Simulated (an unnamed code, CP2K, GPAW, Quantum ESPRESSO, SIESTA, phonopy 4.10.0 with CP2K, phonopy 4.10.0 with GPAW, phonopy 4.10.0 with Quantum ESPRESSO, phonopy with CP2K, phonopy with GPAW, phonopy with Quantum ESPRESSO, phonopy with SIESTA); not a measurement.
# HfPb (Pm-3m): zone-centre modes from displaced atoms

Aim: the zone-centre modes of HfPb (Pm-3m) from the forces on displaced atoms, in more than one program.

Program: Quantum ESPRESSO 7.5. Level of theory: DFT PBE, plane waves, GBRV ultrasoft pseudopotentials (first level). Results are calculated unless marked as measured.

Most raw output is cut from this account.

The structure was built from a prototype and need not be the compound's stable phase.

### 1. The structure

Symmetry: Pm-3m, No. 221, cubic system. The conventional cell has a = 3.700 Å, b = 3.700 Å, c = 3.700 Å, α = 90.00°, β = 90.00°, γ = 90.00°. Nearest to Hf lie 8 Pb at 3.20 Å. Pb has 8 Hf at 3.20 Å nearest. Farther neighbours are not listed.

### 2. A probe with smearing

A cheap run with smearing and empty bands tells whether the crystal has a gap, which sets the smearing width and the k meshes later on.

This step: DFT PBE, scalar-relativistic, plane waves, PAW; PAW set soft_1 (unnamed code).

input.yaml reads:

```yaml
crystal:
  lattice:
    - [3.69956167, 0.0, 0.0]
    - [0.0, 3.69956167, 0.0]
    - [0.0, 0.0, 3.69956167]
  atoms:
    - { symbol: Hf, position: [0.0, 0.0, 0.0] }
    - { symbol: Pb, position: [0.5, 0.5, 0.5] }
kpoints:
  mp_grid: { grid: [6, 6, 6] }
hamiltonian:
  xc: pbe
  pseudopotentials: { kind: paw, paw: { folder: soft_1 } }
scf:
  occupations: { method: gaussian, width: 0.1 }
output:
  forces: true
  stress: true
  eigenvalues: true
```

On the command line:

```console
$ dft run input.yaml --threads 4 --pin off --max-ram 9216MiB --backend cpu --events-out ev --progress --plain --runs-dir out
```

Elapsed: 1.1 s, on 4 threads of Arm Neoverse N1, shared host; peak memory 0.33 GiB.

Numbers from this step:

```
pressure          : -4.780 GPa
volume per atom   : 25.32 Å³
gap on the k-mesh : 0 eV
```

No gap opens on this mesh, so smearing is kept; the start stands at -4.8 GPa.

### 3. Relaxing the cell, Quantum ESPRESSO PBE

A level has its own equilibrium cell, which is sought here; levels that aren't relaxed below take the first one's cell. Plane waves with GBRV ultrasoft potentials: the basis doesn't move with the atoms and converges with the cutoff.

This step: DFT PBE, plane waves, GBRV ultrasoft pseudopotentials (Quantum ESPRESSO 7.5).

relax.py reads:

```python
import os
import numpy as np
from ase.io import read, write
from ase.calculators.espresso import Espresso, EspressoProfile
from ase.constraints import FixSymmetry
from ase.optimize import BFGS
from ase.filters import FrechetCellFilter

def calculator(label):
    return Espresso(profile=EspressoProfile(command='mpirun -n 4 pw.x -nk 4', pseudo_dir=os.path.abspath('pseudo')), directory=label,
                    pseudopotentials={'Hf': 'Hf.upf', 'Pb': 'Pb.upf'}, kpts=(12, 12, 12),
                    input_data=dict(ecutwfc=54.0, ecutrho=324.0, occupations='smearing', smearing='fd', degauss=0.00735, conv_thr=1e-10,
                                    mixing_beta=0.7, electron_maxstep=200, tprnfor=True, tstress=True, disk_io='none'))

atoms = read('POSCAR')
atoms.set_constraint(FixSymmetry(atoms, symprec=1e-3))
atoms.calc = calculator('relax')
opt = BFGS(FrechetCellFilter(atoms), trajectory='relax.traj')
if not opt.run(fmax=0.002, steps=80):
    raise RuntimeError('relaxation not converged')
print('cell', atoms.cell.cellpar().round(4), 'volume per atom', round(atoms.get_volume() / len(atoms), 4))
```

POSCAR reads:

```
Hf Pb
 1.0000000000000000
     3.6995616700000000    0.0000000000000000    0.0000000000000000
     0.0000000000000000    3.6995616700000000    0.0000000000000000
     0.0000000000000000    0.0000000000000000    3.6995616700000000
 Hf  Pb 
   1   1
Direct
  0.0000000000000000  0.0000000000000000  0.0000000000000000
  0.4999999999999999  0.4999999999999999  0.4999999999999999
```

On the command line:

```console
$ python relax.py
```

Relaxation path:

```tsv
step	energy less that of the first step (eV)	volume (Å³)
1	0.0000	50.64
2	-0.0181	49.89
3	-0.0420	47.56
4	-0.0422	47.74
5	-0.0422	47.73
```

```tsv
conventional cell, symmetrised	before	after	change
a (Å)	3.700	3.627	-2.0 %
b (Å)	3.700	3.627	-2.0 %
c (Å)	3.700	3.627	-2.0 %
volume (Å³/atom)	25.32	23.86	-5.7 %
```

The relaxed structure:

```
CELL_PARAMETERS angstrom
3.62731 0.00000 0.00000
0.00000 3.62731 0.00000
0.00000 0.00000 3.62731
ATOMIC_POSITIONS crystal
Hf 0.00000 0.00000 0.00000
Pb 0.50000 0.50000 0.50000
```

Numbers from this step:

```yaml
volume_per_atom: 23.86 Å³
```

The cutoff is raised for this step, since the stress converges more slowly than the forces and a low one would shrink the cell.

### 4. Displaced cells, Quantum ESPRESSO PBE (own cell)

At the zone centre all cells move alike, so single atoms of the unit cell are moved, by 0.01 Å along the few directions that symmetry leaves unlike.

forces.py reads:

```python
import os
import numpy as np
from ase.io import read, write
from ase.calculators.espresso import Espresso, EspressoProfile
from glob import glob

def calculator(label):
    return Espresso(profile=EspressoProfile(command='mpirun -n 4 pw.x -nk 4', pseudo_dir=os.path.abspath('pseudo')), directory=label,
                    pseudopotentials={'Hf': 'Hf.upf', 'Pb': 'Pb.upf'}, kpts=(12, 12, 12),
                    input_data=dict(ecutwfc=40.0, ecutrho=240.0, occupations='smearing', smearing='fd', degauss=0.00735, conv_thr=1e-10,
                                    mixing_beta=0.7, electron_maxstep=200, tprnfor=True, tstress=False, disk_io='none'))

forces = []
for name in sorted(glob('POSCAR-*')):
    atoms = read(name, format='vasp')
    atoms.calc = calculator(name.replace('POSCAR', 'disp'))
    forces.append(atoms.get_forces())
    print(name, 'energy', round(atoms.get_potential_energy(), 6), 'eV  largest force', round(float(abs(forces[-1]).max()), 5), 'eV/A', flush=True)
np.save('forces.npy', np.array(forces))
```

POSCAR reads:

```
Hf Pb
 1.0000000000000000
     3.6273068999999998    0.0000000000000000    0.0000000000000000
     0.0000000000000000    3.6273068999999998    0.0000000000000000
     0.0000000000000000    0.0000000000000000    3.6273068999999998
 Hf  Pb 
   1   1
Direct
  0.0000000000000000  0.0000000000000000  0.0000000000000000
  0.5000000000000000  0.5000000000000000  0.5000000000000000
```

displace.py reads:

```python
import phonopy
from phonopy.interface.calculator import read_crystal_structure, write_supercells_with_displacements

cell, info = read_crystal_structure('POSCAR', interface_mode='vasp')
ph = phonopy.Phonopy(cell, supercell_matrix=[1, 1, 1], primitive_matrix='P')
ph.generate_displacements(distance=0.01)
write_supercells_with_displacements('vasp', ph.supercell, ph.supercells_with_displacements)
ph.save('phonopy_disp.yaml')
print(len(ph.supercells_with_displacements), 'displaced supercells of', len(ph.supercell), 'atoms')
```

On the command line:

```console
$ python displace.py
$ python forces.py
```

The largest force component is 0.044 eV/Å. The forces are taken at 40 Ry, well under the cutoff of the relaxation, so they carry a larger basis error.

### 5. From forces to phonons, Quantum ESPRESSO PBE (own cell)

Forces over shifts give the constants, symmetry fills in the rest, and the drift of the forces is removed so that the acoustic modes vanish at Γ.

phonons.py reads:

```python
import numpy as np
import phonopy

ph = phonopy.load('phonopy_disp.yaml', produce_fc=False, is_nac=False)
f = np.load('forces.npy')
ph.forces = f - f.mean(axis=1, keepdims=True)
ph.produce_force_constants()
ph.symmetrize_force_constants()
ph.run_qpoints([[0, 0, 0]])
print('THz', np.round(ph.qpoints.frequencies[0], 3))
ph.set_irreps([0, 0, 0], degeneracy_tolerance=0.05)
ph.show_irreps()
```

On the command line:

```console
$ python phonons.py
```

Worked out from the results:

| Quantity | Value |
| --- | --- |
| highest optical zone-centre mode (no LO-TO term) | 111.3 cm⁻¹ |
| lowest optical zone-centre mode | 111.3 cm⁻¹ |

No LO-TO term; unit eigenvectors of the mass-weighted matrix. Modes at Γ, with each element's share of the kinetic energy:

```tsv
mode	frequency (cm⁻¹)	symmetry	Hf %	Pb %
1	0.0	T1u	46	54
2	0.0	T1u	46	54
3	0.0	T1u	46	54
4	111.3	T1u	54	46
5	111.3	T1u	54	46
6	111.3	T1u	54	46
```

Displacements in mode 4 (111.3 cm⁻¹), the largest set to 1:
```
Hf1  0.00  1.00  0.00
Pb2  0.00 -0.86  0.00
```

The lowest optical mode at Γ lies at 111 cm⁻¹.

### 6. Relaxing the cell, CP2K PBE DZVP-MOLOPT-SR-GTH

A level has its own equilibrium cell, which is sought here; levels that aren't relaxed below take the first one's cell. Gaussian orbitals (DZVP-MOLOPT-SR-GTH) carry the states and a plane-wave grid the density; both limit the forces.

This step: DFT PBE, Gaussian and plane waves, DZVP-MOLOPT-SR-GTH basis, GTH pseudopotentials (CP2K 2026.2).

relax.py reads:

```python
import os
import numpy as np
from ase.io import read, write
from ase.units import Rydberg
from ase.calculators.cp2k import CP2K
from ase.constraints import FixSymmetry
from ase.optimize import BFGS
from ase.filters import FrechetCellFilter

INP = '''&FORCE_EVAL
 &DFT
  &XC
   &XC_FUNCTIONAL PBE
   &END
  &END
  &MGRID
   REL_CUTOFF 60
  &END
  &QS
   EPS_DEFAULT 1E-12
  &END
  &KPOINTS
   SCHEME MONKHORST-PACK 12 12 12
   GAMMA_CENTERED T
  &END
  &SCF
   EPS_SCF 2E-8
   SCF_GUESS ATOMIC
   ADDED_MOS 8
   &DIAGONALIZATION
   &END
   &MIXING
    METHOD BROYDEN_MIXING
    ALPHA 0.2
    NBUFFER 10
   &END
   &SMEAR
    METHOD FERMI_DIRAC
    ELECTRONIC_TEMPERATURE 1160
   &END
  &END
 &END
&END'''

def calculator(label):
    return CP2K(command='mpirun -n 4 cp2k.psmp -s', label=label, xc=None, basis_set='DZVP-MOLOPT-SR-GTH', basis_set_file='BASIS_MOLOPT',
                potential_file='GTH_POTENTIALS', pseudo_potential='GTH-PBE', cutoff=800 * Rydberg, max_scf=200,
                stress_tensor=True, print_level='MEDIUM', inp=INP)

atoms = read('POSCAR')
atoms.set_constraint(FixSymmetry(atoms, symprec=1e-3))
atoms.calc = calculator('relax')
opt = BFGS(FrechetCellFilter(atoms), trajectory='relax.traj')
if not opt.run(fmax=0.002, steps=80):
    raise RuntimeError('relaxation not converged')
print('cell', atoms.cell.cellpar().round(4), 'volume per atom', round(atoms.get_volume() / len(atoms), 4))
```

POSCAR is that of step 4.

On the command line:

```console
$ python relax.py
```

The steps of the relaxation:

```tsv
step	energy less that of the first step (eV)	volume (Å³)
1	0.0000	47.73
2	-0.0018	47.95
3	-0.0037	48.54
4	-0.0037	48.55
```

```tsv
conventional cell, symmetrised	before	after	change
a (Å)	3.627	3.648	+0.6 %
b (Å)	3.627	3.648	+0.6 %
c (Å)	3.627	3.648	+0.6 %
volume (Å³/atom)	23.86	24.27	+1.7 %
```

The relaxed structure:

```
CELL_PARAMETERS angstrom
3.64802 0.00000 0.00000
0.00000 3.64802 0.00000
0.00000 0.00000 3.64802
ATOMIC_POSITIONS crystal
Hf 0.00000 0.00000 0.00000
Pb 0.50000 0.50000 0.50000
```

Worked out from the results:

| Item | Value |
| --- | --- |
| volume per atom | 24.27 Å³ |

Its volume is 1.7 % above that of the first level.

### 7. Displaced cells, CP2K PBE DZVP-MOLOPT-SR-GTH (own cell)

forces.py reads:

```python
import os
import numpy as np
from ase.io import read, write
from ase.units import Rydberg
from ase.calculators.cp2k import CP2K
from glob import glob

INP = '''&FORCE_EVAL
 &DFT
  &XC
   &XC_FUNCTIONAL PBE
   &END
  &END
  &MGRID
   REL_CUTOFF 60
  &END
  &QS
   EPS_DEFAULT 1E-12
  &END
  &KPOINTS
   SCHEME MONKHORST-PACK 12 12 12
   GAMMA_CENTERED T
  &END
  &SCF
   EPS_SCF 2E-8
   SCF_GUESS ATOMIC
   ADDED_MOS 8
   &DIAGONALIZATION
   &END
   &MIXING
    METHOD BROYDEN_MIXING
    ALPHA 0.2
    NBUFFER 10
   &END
   &SMEAR
    METHOD FERMI_DIRAC
    ELECTRONIC_TEMPERATURE 1160
   &END
  &END
 &END
&END'''

def calculator(label):
    return CP2K(command='mpirun -n 4 cp2k.psmp -s', label=label, xc=None, basis_set='DZVP-MOLOPT-SR-GTH', basis_set_file='BASIS_MOLOPT',
                potential_file='GTH_POTENTIALS', pseudo_potential='GTH-PBE', cutoff=800 * Rydberg, max_scf=200,
                stress_tensor=False, print_level='MEDIUM', inp=INP)

forces = []
for name in sorted(glob('POSCAR-*')):
    atoms = read(name, format='vasp')
    atoms.calc = calculator(name.replace('POSCAR', 'disp'))
    forces.append(atoms.get_forces())
    print(name, 'energy', round(atoms.get_potential_energy(), 6), 'eV  largest force', round(float(abs(forces[-1]).max()), 5), 'eV/A', flush=True)
    atoms.calc.close()
np.save('forces.npy', np.array(forces))
```

POSCAR reads:

```
Hf Pb
 1.0000000000000000
     3.6480215000000018    0.0000000000000000    0.0000000000000000
     0.0000000000000000    3.6480215000000018    0.0000000000000000
     0.0000000000000000    0.0000000000000000    3.6480215000000018
 Hf  Pb 
   1   1
Direct
  0.0000000000000000  0.0000000000000000  0.0000000000000000
  0.5000000000000000  0.5000000000000000  0.5000000000000000
```

displace.py is that of step 4.

On the command line:

```console
$ python displace.py
$ python forces.py
```

Numbers from this step:

- net force left over, by displaced cell: 0.00259, 1.00e-5 eV/Å

The largest force component is 0.035 eV/Å.

### 8. Force constants by phonopy, CP2K PBE DZVP-MOLOPT-SR-GTH (own cell)

phonons.py is that of step 5.

On the command line:

```console
$ python phonons.py
```

Worked out from the results:

| Quantity | Value |
| --- | --- |
| highest optical zone-centre mode (no LO-TO term) | 98.88 cm⁻¹ |
| lowest optical zone-centre mode | 98.88 cm⁻¹ |

No LO-TO term; unit eigenvectors of the mass-weighted matrix. Modes at Γ, with each element's share of the kinetic energy:

```tsv
mode	frequency (cm⁻¹)	symmetry	Hf %	Pb %
1	0.0	T1u	46	54
2	0.0	T1u	46	54
3	0.0	T1u	46	54
4	98.9	T1u	54	46
5	98.9	T1u	54	46
6	98.9	T1u	54	46
```

The highest optical mode goes from 111 cm⁻¹ in the first level to 99 cm⁻¹, in a cell 1.7 % larger, which alone would push it that way.

### 9. Side by side: Quantum ESPRESSO PBE GBRV ultrasoft 40 (own cell) and CP2K PBE DZVP-MOLOPT-SR-GTH 800 (own cell)

Both runs label their modes, so like is set beside like.

Numbers from this step:

| Quantity | Value |
| --- | --- |
| root-mean-square difference | 12.42 cm⁻¹ |
| largest difference | 12.42 cm⁻¹ |

Optical modes, paired by symmetry label. Frequencies side by side, by row:

```tsv
q (reciprocal lattice)	mode	Quantum ESPRESSO PBE GBRV ultrasoft 40 (own cell) (cm⁻¹)	CP2K PBE DZVP-MOLOPT-SR-GTH 800 (own cell) (cm⁻¹)
0 0 0	4	111.3	98.88
0 0 0	5	111.3	98.88
0 0 0	6	111.3	98.88
```

The largest difference on the solved modes is 12.4 cm⁻¹, 11 % of the first level's highest frequency, on a mode that goes from 111 to 99 cm⁻¹. With one functional a miss of this size is no scatter between programs: it points to the atomic-orbital basis or the pseudopotentials of the second run.

### 10. Displaced cells, GPAW PBE dzp

Atomic orbitals (dzp) on a grid make a smaller and less complete basis than plane waves.

This step: DFT PBE, scalar-relativistic, numerical atomic orbitals (dzp), GPAW PAW setups (GPAW 26.7.0).

forces.py reads:

```python
import os
import numpy as np
from ase.io import read, write
from gpaw import GPAW, FermiDirac
from glob import glob
from ase.parallel import parprint, world

def calculator(label):
    return GPAW(mode='lcao', basis='dzp', h=0.14, xc='PBE', kpts={'size': (12, 12, 12), 'gamma': True},
                occupations=FermiDirac(0.1), convergence={'density': 1e-7}, maxiter=200, txt=label + '.txt')

forces = []
for name in sorted(glob('POSCAR-*')):
    atoms = read(name, format='vasp')
    atoms.calc = calculator(name.replace('POSCAR', 'disp'))
    forces.append(atoms.get_forces())
    parprint(name, 'energy', round(atoms.get_potential_energy(), 6), 'eV  largest force', round(float(abs(forces[-1]).max()), 5), 'eV/A', flush=True)
if world.rank == 0:
    np.save('forces.npy', np.array(forces))
```

POSCAR reads:

```
Hf Pb
 1.0000000000000000
     3.6273068999999998    0.0000000000000000    0.0000000000000000
     0.0000000000000000    3.6273068999999998    0.0000000000000000
     0.0000000000000000    0.0000000000000000    3.6273068999999998
 Hf  Pb 
   1   1
Direct
  0.0000000000000000  0.0000000000000000  0.0000000000000000
  0.5000000000000000  0.5000000000000000  0.5000000000000000
```

displace.py is that of step 7.

On the command line:

```console
$ python displace.py
$ mpirun -n 4 gpaw python forces.py
```

Numbers from this step:

```
net force left over, by displaced cell : 0.00326, 0.00903 eV/Å
```

The largest force components lie between 0.046 and 0.056 eV/Å. The forces don't sum to zero: up to 0.0090 eV/Å is left over, a ripple of the grid that the frequencies inherit.

### 11. From forces to phonons, GPAW PBE dzp

phonons.py is that of step 8.

On the command line:

```console
$ python phonons.py
```

Worked out from the results:

- highest optical zone-centre mode (no LO-TO term): 116.6 cm⁻¹
- lowest optical zone-centre mode: 116.6 cm⁻¹

No LO-TO term; unit eigenvectors of the mass-weighted matrix. Modes at Γ, with each element's share of the kinetic energy:

```tsv
mode	frequency (cm⁻¹)	symmetry	Hf %	Pb %
1	0.0	T1u	46	54
2	0.0	T1u	46	54
3	0.0	T1u	46	54
4	116.6	T1u	54	46
5	116.6	T1u	54	46
6	116.6	T1u	54	46
```

The highest optical mode goes from 111 cm⁻¹ in the first level to 117 cm⁻¹ in the same cell.

### 12. The two compared: Quantum ESPRESSO PBE GBRV ultrasoft 40 (own cell) and GPAW PBE dzp

Worked out from the results:

* root-mean-square difference: 5.27 cm⁻¹
* largest difference: 5.27 cm⁻¹

Optical modes, paired by symmetry label. Frequencies side by side, by row:

```tsv
q (reciprocal lattice)	mode	Quantum ESPRESSO PBE GBRV ultrasoft 40 (own cell) (cm⁻¹)	GPAW PBE dzp (cm⁻¹)
0 0 0	4	111.3	116.6
0 0 0	5	111.3	116.6
0 0 0	6	111.3	116.6
```

The largest difference on the solved modes is 5.3 cm⁻¹, 4.7 % of the first level's highest frequency, on a mode that goes from 111 to 117 cm⁻¹.

### 13. All levels side by side

Results are set side by side.

Optical modes at the zone centre, no LO-TO term. Levels:

```tsv
level	volume (Å³/atom)	highest (cm⁻¹)	median (cm⁻¹)	lowest optical (cm⁻¹)	imaginary modes
Quantum ESPRESSO PBE GBRV ultrasoft 40 (own cell)	23.86	111.3	111.3	111.3	0
CP2K PBE DZVP-MOLOPT-SR-GTH 800 (own cell)	24.27	98.9	98.9	98.9	0
GPAW PBE dzp	23.86	116.6	116.6	116.6	0
```

The highest mode spans 98.9 to 116.6 cm⁻¹ over the rows.

### 14. Outcome

| Property | Result |
| --- | --- |
| space group after relaxation | Pm-3m |
| highest and lowest optical mode, Quantum ESPRESSO PBE GBRV ultrasoft 40 (own cell) | 111 and 111 cm⁻¹ |
| highest and lowest optical mode, CP2K PBE DZVP-MOLOPT-SR-GTH 800 (own cell) | 99 and 99 cm⁻¹ |
| highest and lowest optical mode, GPAW PBE dzp | 117 and 117 cm⁻¹ |
| highest optical zone-centre mode (no LO-TO term) (first level) | 111.3 cm⁻¹ |

In words: With Quantum ESPRESSO PBE the optical modes of HfPb at the zone centre lie at 111 cm⁻¹, so it is stable at Γ. In the first level's cell, GPAW PBE dzp misses Quantum ESPRESSO PBE GBRV ultrasoft 40 by 4.7 % of its highest frequency (root mean square). Each in its own relaxed cell, CP2K PBE DZVP-MOLOPT-SR-GTH 800 misses Quantum ESPRESSO PBE GBRV ultrasoft 40 by 11 % of its highest frequency (root mean square). CP2K PBE DZVP-MOLOPT-SR-GTH 800 (own cell) and GPAW PBE dzp stand 16 % apart by the same measure. The forces of GPAW PBE dzp don't sum to zero, a ripple of the grid, which takes part in the differences above. Run on this crystal but set aside and not shown: SIESTA PBE DZP (a faulty published potential; it missed the first level by 0.072 % in the root mean square). No row of the table has an imaginary mode at the zone centre; other wavevectors were not solved. Left out of this account: PBE with numerical atomic orbitals (DZP), PseudoDojo NC converted to PSML, since a potential file or the pair correction is known to be faulty here. What is said of the levels holds for those shown. These are harmonic frequencies at zero temperature: anharmonic shifts and linewidths and thermal expansion are left out. Spin-orbit coupling is left out, which can matter for the heavy elements here. In a metal the frequencies hang on the k mesh and the smearing, most of all near Kohn anomalies. The structure is a hypothetical one, built on a prototype. The electrons are smeared by 0.0999611 and 0.1 eV in the forces, which acts like an electron temperature; in a metal or semimetal, modes can move by several per cent with it and with the k mesh.

[Host names and launcher messages were left out of these logs when they were recorded.]

[Logs are printed without paths, hosts, clocks, repeated set-up lines and the standing remarks that a program may print on its own settings, such as how far it seeks lower states.]

[Hosts, paths, dates, database ids (printed as entryN), source tags and the programs' standing remarks are cut or masked in the printed files.]
